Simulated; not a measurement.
## k-point convergence of GW for ZrS2 (1T monolayer)

Wanted: mesh convergence of the gap correction in ZrS2 (1T monolayer).

Method: G0W0 on LDA, plane waves, PAW.

## Step 1: Starting point

The cell holds 3 atoms: 1 Zr and 2 S. Its edges and angles: a = 3.611 Å, b = 3.611 Å, c = 28.900 Å, α = 90.0°, β = 90.0°, γ = 120.0°. Vacuum lies along c.

The structure was relaxed with LDA. The runs that relaxed it are not among those shown. The default PAW set here is soft_2. Its files were made with PBE. The Coulomb interaction is cut off across the vacuum.

## Step 2: The 3×3×1 mesh

G0W0 replaces the xc potential by the self-energy, built once from these orbitals. Only a window of levels is corrected, while the sums run over the empty bands that the input names.

The input, input.yaml:

```yaml
crystal:
  lattice:
    - [3.6110148621, 0.0, 0.0]
    - [-1.8055074311, 3.127230604, 0.0]
    - [0.0, 0.0, 28.9]
  atoms:
    - { symbol: Zr, position: [0.0, 0.0, 0.5] }
    - { symbol: S, position: [0.3333333333, 0.6666666667, 0.5497185751] }
    - { symbol: S, position: [0.6666666667, 0.3333333333, 0.4502814249] }
  periodic: [true, true, false]
kpoints:
  mp_grid: { grid: [3, 3, 1] }
hamiltonian:
  xc: lda
scf:
  occupations: { method: fixed }
gw:
  n_empty_bands: 397
  ecut_chi: 66.0
  qp_bands: [v2, c2]
  qp_kpoints: band_edges
  screening: { model: contour_deformation }
```

Run with:

```sh
dft run input.yaml --threads 3 --pin off --max-ram 92160MiB --backend cuda --events-out ev --progress --plain --runs-dir out --devices 1 --max-vram 13GiB
```

Numbers of over 12 decimals in the logs are rounded to 6 here.

Log:

```text
GPUs: using 1 of 1 available (devices: 1).
Engine: dft, x86_64-unknown-linux-gnu
Pseudopotentials: kind: paw
Pseudopotential: Zr, paw, valence charge 12, recommended cutoff 420 eV (normal), Zr.paw
Pseudopotential: S, paw, valence charge 6, recommended cutoff 420 eV (normal), S.paw
Functional definition: SPW92
  exchange = slater_x
  correlation = pw_c
device memory: the entry about to start is reckoned to put 1.9 GiB on a device that reports 58.6 GiB free (of which the cap on the GPU budget leaves the run 13.0 GiB)
GPU FFT provider: cuFFT
GPU libraries: cuBLAS 13.8.2, cuFFT 12.4.0, cuSOLVER 12.3.4
Crystal: 3 atoms, lattice volume = 326.353 Å³
Basis set: ecut = 420 eV, 6301 PW (Γ)
Bands: 16, of which v1, the nominal top of the filled ones, is band 12 counted from 1 (11 counted from 0)
Symmetry: 12 space group operations
Space group: P-3m1 (ITA 164), of the structure as read, at distance tolerance 6.9e-5 Å
k-points: 3 of 9
Non-local potential: Zr, projectors of the file, l = 0: 3, l = 1: 2, l = 2: 2, l = 3: 2
Non-local potential: S, projectors of the file, l = 0: 2, l = 1: 2, l = 2: 2
PAW form: soft (Blöchl's): semilocal exchange-correlation on the pseudo side does not see the compensation charge
PAW frozen core: Zr, regenerated for the run's functional, and the local potential with it (the file was generated under x = pbe(κ = 0.804, μ = 0.219515), c = pbe(β = 0.066725))
PAW frozen core: S, regenerated for the run's functional, and the local potential with it (the file was generated under x = pbe(κ = 0.804, μ = 0.219515), c = pbe(β = 0.066725))
PAW one-centre angular grid: Zr, 590 points (default); XC on 64 Gauss nodes
PAW one-centre angular grid: S, 110 points (default); XC on 64 Gauss nodes
Initial density: superposition of atomic densities (neutral atoms: chi_scale 0, normalization atom), corrected by the library's trained network
Initial wavefunctions: pseudopotential atomic-orbital guess
GPU buffer pool allocated for 125000 grid points (all kernels)
GPU transforms: local potential and band sums: pruned to the plane-wave sphere, on 25×25×200
Functional: x = slater, c = lda
SCF iter   1: F=—  HF=-5820.926483 eV  |F-HF|=—  |Δ(HF+E_count)|=         —  Δρ=2.30e-3  dr2=1.24e-2  ethr=1.77e-3  ⟨swp⟩=7.0  Hψ=311  notcnv=0  defer=5
preconditioner: auto → none  [insulator: Δε(μ)=1.075 eV  Ē_g=7.810 eV  n_scr=16 (ndim 8)  ℏωp=8.2 eV  f_vac=0.767  ε∞_Penn≈2.1]
SCF iter   2: F=—  HF=-5820.924858 eV  |F-HF|=—  |Δ(HF+E_count)|=   1.63e-3  Δρ=1.21e-3  dr2=8.17e-3  ethr=5.19e-5  ⟨swp⟩=4.0  Hψ=134  notcnv=0  defer=5
SCF iter   3: F=—  HF=-5820.923875 eV  |F-HF|=—  |Δ(HF+E_count)|=   9.83e-4  Δρ=8.46e-4  dr2=3.35e-3  ethr=3.41e-5  ⟨swp⟩=2.7  Hψ=77  notcnv=0  defer=6
SCF iter   4: F=—  HF=-5820.923480 eV  |F-HF|=—  |Δ(HF+E_count)|=   3.94e-4  Δρ=3.48e-4  dr2=5.39e-4  ethr=1.40e-5  ⟨swp⟩=2.7  Hψ=73  notcnv=0  defer=5
SCF iter   5: F=—  HF=-5820.923559 eV  |F-HF|=—  |Δ(HF+E_count)|=   7.86e-5  Δρ=5.77e-5  dr2=6.87e-6  ethr=2.24e-6  ⟨swp⟩=3.3  Hψ=96  notcnv=0  defer=5
SCF iter   6: F=—  HF=-5820.923582 eV  |F-HF|=—  |Δ(HF+E_count)|=   2.30e-5  Δρ=2.22e-5  dr2=9.73e-7  ethr=2.86e-8  ⟨swp⟩=3.7  Hψ=99  notcnv=0  defer=6
SCF iter   7: F=—  HF=-5820.923583 eV  |F-HF|=—  |Δ(HF+E_count)|=   7.80e-7  Δρ=1.24e-5  dr2=6.56e-7  ethr=4.05e-9  ⟨swp⟩=2.7  Hψ=89  notcnv=0  defer=6
SCF iter   8: F=—  HF=-5820.923583 eV  |F-HF|=—  |Δ(HF+E_count)|=   5.83e-8  Δρ=6.26e-6  dr2=2.47e-7  ethr=2.73e-9  ⟨swp⟩=3.3  Hψ=90  notcnv=0  defer=6
SCF iter   9: F=-5820.923583 eV  HF=-5820.923583 eV  |F-HF|=3.25e-8  |Δ(HF+E_count)|=   2.96e-8  Δρ=2.64e-6  dr2=3.87e-8  ethr=4.17e-10  ⟨swp⟩=11.3  Hψ=268  notcnv=0
SCF 1 converged in 9 iterations: F = -5820.923583 eV  dr2 = 3.87e-8
[...]
device memory: the entry about to start is reckoned to put 2.6 GiB on a device that reports 58.6 GiB free (of which the cap on the GPU budget leaves the run 13.0 GiB)
NSCF: frozen V_eff on 3 k-points
[...]
device memory: the entry about to start is reckoned to put 5.0 GiB on a device that reports 59.2 GiB free (of which the cap on the GPU budget leaves the run 13.0 GiB)
NSCF: frozen V_eff on 3 k-points
WARN: eigensolver did not converge (k=2): 2 band(s) unlocked after 6 eigensolves, warm-restarted (20 sweeps on the last) at ethr=6.65e-12 eV (storage-precision floor; scheduled 1.00e-12 eV) (lowest unlocked band 412, counted from 0; max residual 2.42e-5 eV among the unlocked bands, 2.42e-5 eV over every band; other slots of this pass that fall short are told together in one closing line; warning suppressed until the next SCF loop or pass starts)
G₀W₀ screening: q 1/3
[... further progress lines ...]
device memory: the entry about to start is reckoned to put 0.6 GiB on a device that reports 59.6 GiB free (of which the cap on the GPU budget leaves the run 13.0 GiB)
NSCF: frozen V_eff on 1 k-points
SCF converged after 9 iterations
Free energy (F): -5820.923583 eV
Harris-Foulkes:  -5820.923583 eV  (|F-HF|=3.25e-8)
Internal energy: -5820.923583 eV  (E = F + TS)
E sigma→0 (E₀):  -5820.923583 eV
Fermi energy:    -6.443637 eV
--- Per-component energies (eV) ---
  E_band       = -487.572381
  E_kinetic    = 550.321354
  E_local      = -28193.367400  (includes V_loc(G=0)·N_el)
  E_nonlocal   = 140.686176
  E_hartree    = 13738.059686
  E_xc         = -354.304586
  E_vxc        = -367.719336  (∫ρ·V_xc dr)
  E_paw        = -3986.136780  (= ΣΔE_a)
  E_vpaw       = -93.623822  (= ΣTr[D̂ρ^β])
  E_aug_tail   = 0.000024  (compensation charges beyond the density's cutoff)
  E_ewald      = 12283.141148
  E_core_change = 0.676796  (= ΣΔE_core)
  E_smearing   = -0.000000  (= −TS)
  E_closure    = 0.000000  (closes the sum)
  Σ components = -5820.923583   (vs F -5820.923583, Δ=0.00e0)
--- Band table (eV) ---
  k-point 0: bands = [... 8 lower, -9.2486, -7.4445, -6.4436, -6.4436, -4.9703, -4.9703, -4.0098, -1.1211]
  k-point 1: bands = [... 8 lower, -9.0221, -8.9565, -7.4686, -7.3216, -5.3552, -3.3690, -3.0566, -1.2419]
  k-point 2: bands = [... 8 lower, -9.7483, -8.3950, -8.3950, -8.1146, -4.2088, -3.3514, -3.3514, -1.0937]
--- G₀W₀: contour deformation, 7 samples at zero and on the imaginary axis and 1 off it, 9 q-points, 397 empty bands' worth ---
  eigenvalues of the whole cell's RPA ε∞ on this k-mesh (on a slab, of 1 + 4πα/V) = 1.1575, 6.1423, 6.1423; static W/v taken at q = 0 is 0.386509
  band pass: the eigensolver left bands unlocked in 1 slot; of largest residual, k=2: 1 band unlocked, the lowest band 413 (counted from 1), max residual 2.42e-5 eV over all its bands; `*` marks the rows of those k-points, and any row can be off: every row's sums read bands of every k-point
  gw.qp_kpoints: band_edges: 2 of 3 stored k-points solved, in 1 pass; an edge of the gap read off the rows below is read off those points alone
    valence top: of the k-points left out ik 2 came nearest to being solved in a further pass, in band 12 (counted from 1, as in the quasiparticle table): it holds the edge there only if its correction is more favourable than any solved in that band by at least 1.671 eV; those differ by 0.035 eV
    conduction bottom: of the k-points left out ik 2 came nearest to being solved in a further pass, in band 13 (counted from 1, as in the quasiparticle table): it holds the edge there only if its correction is more favourable than any solved in that band by at least 1.146 eV; those differ by 0.168 eV
    ik  band        ε_KS         Σx   Σc(E_QP)       V_xc       Z   E_QP_lin       E_QP  E_QP is
     0    11     -6.4436   -18.5212     2.2910   -16.1567  0.6805    -6.5174    -6.5172  root
     0    12     -6.4436   -18.5212     2.2910   -16.1567  0.6805    -6.5174    -6.5172  root
     0    13     -4.9703   -10.1325    -5.2962   -16.2828  0.6854    -4.0618    -4.1161  root
     0    14     -4.9703   -10.1325    -5.2962   -16.2828  0.6854    -4.0618    -4.1161  root
     1    11     -7.4686   -18.1885     2.4202   -15.6436  0.6705    -7.5943    -7.5934  root
     1    12     -7.3216   -17.6746     2.4136   -15.1525  0.6695    -7.4306    -7.4300  root
     1    13     -5.3552    -9.8622    -4.5328   -15.0809  0.6888    -4.6402    -4.6694  root
     1    14     -3.3690   -10.9202    -5.7961   -17.5938  0.6657    -2.4479    -2.4914  root
```

The job ended after 13 s (1 × NVIDIA H100 80GB HBM3 (shared by 6 runs) with 3 threads of AMD EPYC 7R13 (Zen 3), shared host; peak memory 1.3 GiB; 8.2 s of CPU time).

The column dr2 measures how far the density is from self-consistency, as an energy; F and HF (Harris–Foulkes) agree once it is small.

Numbers from this step:

```
bands summed                                 : 409
plane waves in the screening matrix          : 417
q-points in the mesh                         : 9
G0W0 gap on the mesh                         : 1.848 eV
k of the valence top                         : 0, 0, 0
k of the conduction bottom                   : 0, 0.3333, 0
starting gap on the mesh                     : 1.088 eV
Z at the valence top                         : 0.6805
Z at the conduction bottom                   : 0.6888
least direct G0W0 gap on the computed points : 2.401 eV
```

The gap on the mesh goes from 1.09 eV to 1.85 eV, a correction of +0.76 eV. Between the two edge states, bare exchange in place of the xc potential would open the gap by 7.58 eV, and correlation takes back 6.82 eV.

## Step 3: The 6×6×1 mesh

Only the mesh changes. It samples the long-range screening, which converges on its own terms.

Changes to input.yaml since step 2:

```diff
@@ -11,3 +11,3 @@
 kpoints:
-  mp_grid: { grid: [3, 3, 1] }
+  mp_grid: { grid: [6, 6, 1] }
 hamiltonian:
```

Log:

```text
GPUs: using 1 of 1 available (devices: 1).
[...]
GPU FFT provider: cuFFT
GPU libraries: cuBLAS 13.8.2, cuFFT 12.4.0, cuSOLVER 12.3.4
Crystal: 3 atoms, lattice volume = 326.353 Å³
Basis set: ecut = 420 eV, 6301 PW (Γ)
Bands: 16, of which v1, the nominal top of the filled ones, is band 12 counted from 1 (11 counted from 0)
[... 1 set-up line as in the run before ...]
[...]
k-points: 7 of 36
[...]
GPU buffer pool allocated for 125000 grid points (all kernels)
[...]
SCF iter   1: F=—  HF=-5821.121701 eV  |F-HF|=—  |Δ(HF+E_count)|=         —  Δρ=2.90e-3  dr2=3.78e-2  ethr=1.77e-3  ⟨swp⟩=7.6  Hψ=727  notcnv=0  defer=14
[...]
SCF iter   8: F=-5821.115101 eV  HF=-5821.115101 eV  |F-HF|=7.53e-9  |Δ(HF+E_count)|=   9.64e-9  Δρ=1.59e-6  dr2=9.57e-9  ethr=4.17e-10  ⟨swp⟩=11.7  Hψ=598  notcnv=0
SCF 1 converged in 8 iterations: F = -5821.115101 eV  dr2 = 9.57e-9
[...]
0    11     -6.5022   -18.1489     1.7551   -16.1531  0.7077    -6.7451    -6.7428  root
     0    12     -6.5022   -18.1489     1.7551   -16.1531  0.7077    -6.7451    -6.7428  root
     0    13     -4.9458   -10.5045    -4.7594   -16.2747  0.7107    -3.8725    -3.9350  root
     0    14     -4.9458   -10.5045    -4.7594   -16.2747  0.7107    -3.8725    -3.9350  root
     1    11     -7.1335   -17.6075     1.6196   -15.7752  0.7021    -7.3481    -7.3462  root
     1    12     -7.0019   -17.5295     2.1312   -15.0767  0.6954    -7.3283    -7.3235  root
     1    13     -4.9320   -10.3377    -4.4720   -15.7432  0.7101    -3.9428    -3.9985  root
     1    14     -4.1394   -11.0067    -4.8537   -16.8204  0.6948    -3.1150    -3.1795  root
[...]
5    11     -8.4146   -17.9519     2.4710   -15.1923  0.6700    -8.7070    -8.7031  root
     5    12     -7.6898   -17.8886     2.4043   -15.1508  0.6828    -8.0295    -8.0232  root
     5    13     -4.7112   -10.4539    -4.3546   -15.6925  0.7041    -3.7766    -3.8272  root
     5    14     -3.4618   -10.5844    -5.2677   -16.8270  0.6826    -2.4269    -2.4870  root
[key lines of the parts left out:]
SCF converged after 8 iterations
Free energy (F): -5821.115101 eV
Fermi energy:    -6.502166 eV
```

Wall time 21 s (1 × NVIDIA H100 80GB HBM3 (shared by 6 runs) with 3 threads); peak memory 1.7 GiB.

This step gave:

| Item | Value |
| --- | --- |
| bands summed | 409 |
| plane waves in the screening matrix | 417 |
| q-points in the mesh | 36 |
| G0W0 gap on the mesh | 2.079 eV |
| k of the valence top | 0, 0, 0 |
| k of the conduction bottom | 0, -0.5, 0 |
| starting gap on the mesh | 0.9784 eV |
| Z at the valence top | 0.7077 |
| Z at the conduction bottom | 0.7136 |
| least direct G0W0 gap on the computed points | 2.808 eV |

Against the run with 3×3×1 mesh, 397 empty bands, screening to 66 eV, the gap moves by +0.23 eV, while the start moved by −0.11 eV. A band edge is found at another k point on this mesh.

## Step 4: The 12×12×1 mesh

Changes to input.yaml since step 3:

```diff
@@ -11,3 +11,3 @@
 kpoints:
-  mp_grid: { grid: [6, 6, 1] }
+  mp_grid: { grid: [12, 12, 1] }
 hamiltonian:
```

Log:

```text
GPUs: using 1 of 1 available (devices: 1).
[...]
GPU FFT provider: cuFFT
GPU libraries: cuBLAS 13.8.2, cuFFT 12.4.0, cuSOLVER 12.3.4
Crystal: 3 atoms, lattice volume = 326.353 Å³
Basis set: ecut = 420 eV, 6301 PW (Γ)
Bands: 16, of which v1, the nominal top of the filled ones, is band 12 counted from 1 (11 counted from 0)
[... 1 set-up line as in the run before ...]
[...]
k-points: 19 of 144
[...]
17    14     -3.4612   -10.5437    -5.1587   -16.7001  0.6870    -2.4046    -2.4635  root
    18    11     -8.4271   -18.1277     2.5687   -15.2563  0.6598    -8.7326    -8.7298  root *
    18    12     -8.1620   -18.0005     2.6753   -14.9021  0.6857    -8.5944    -8.5852  root *
    18    13     -4.1699   -10.0641    -5.1957   -16.3118  0.7090    -3.0519    -3.1178  root *
    18    14     -3.3427   -10.6795    -5.2551   -16.9392  0.6835    -2.2767    -2.3381  root *
[key lines of the parts left out:]
SCF converged after 8 iterations
Free energy (F): -5821.128005 eV
Fermi energy:    -6.508071 eV
```

Wall time 69 s (1 × NVIDIA H100 80GB HBM3 (shared by 6 runs) with 3 threads); peak memory 2.6 GiB; 1.9 min of CPU time.

Numbers from this step:

| Quantity | Value |
| --- | --- |
| bands summed | 409 |
| plane waves in the screening matrix | 417 |
| G0W0 gap on the mesh | 2.182 eV |
| k of the valence top | 0, 0, 0 |
| k of the conduction bottom | 0, -0.5, 0 |
| starting gap on the mesh | 0.9874 eV |
| least direct G0W0 gap on the computed points | 2.906 eV |

Against the run with 6×6×1 mesh, 397 empty bands, screening to 66 eV, the gap moves by +0.10 eV.

## Step 5: The meshes together

Times are wall times on 1 × NVIDIA H100 80GB HBM3 (shared by 6 runs) with 3 threads of AMD EPYC 7R13 (Zen 3), shared host, good to a factor of about two.

```tsv
mesh	points	irreducible	start (eV)	G0W0 (eV)	shift (eV)	mean of 1 + 4πα/V (set by the cell height)	time
3×3×1	9	3	1.088	1.848	+0.759	4.48	13 s
6×6×1	36	7	0.978	2.079	+1.101	2.91	21 s
12×12×1	144	19	0.987	2.182	+1.195	2.52	69 s
```

## Step 6: Summary of results

```json
{"3×3×1": "1.848 eV (shift +0.759)", "6×6×1": "2.079 eV (shift +1.101)", "12×12×1": "2.182 eV (shift +1.195)", "settings": "LDA start, 397 empty bands, 66 eV"}
```

**Reading.** The shift is +0.76 eV on 3×3×1 and +1.19 eV on 12×12×1; the last step moves it by +0.093 eV. The mean of 1 + 4πα/V (set by the cell height) ranges from 2.52 to 4.48 and ends at 2.52; the coarsest mesh overstates it. The starting gap changes too, by 0.11 eV, since the meshes hold different points and converge the density differently. From 9 to 144 points the time grows 5.3-fold. Bands and cutoff are modest here, so the values stand off the basis limit. The many-body steps are scalar-relativistic: spin-orbit coupling is not in them.

[Paths, hosts, dates, memory and timing lines, banners, echoed tables and standing remarks are left out of the program output.]

[Logs are printed without paths, hosts, clocks, repeated set-up lines and the standing remarks that a program may print on its own settings, such as how far it seeks lower states.]

[Runs of the session that timed out or met a known fault of the program may be left out.]

[Cells called generated may have been cut or substituted from an entry of the Crystallography Open Database or the Materials Project.]

[Hosts, paths, dates, database ids (printed as entryN), source tags and the programs' standing remarks are cut or masked in the printed files.]
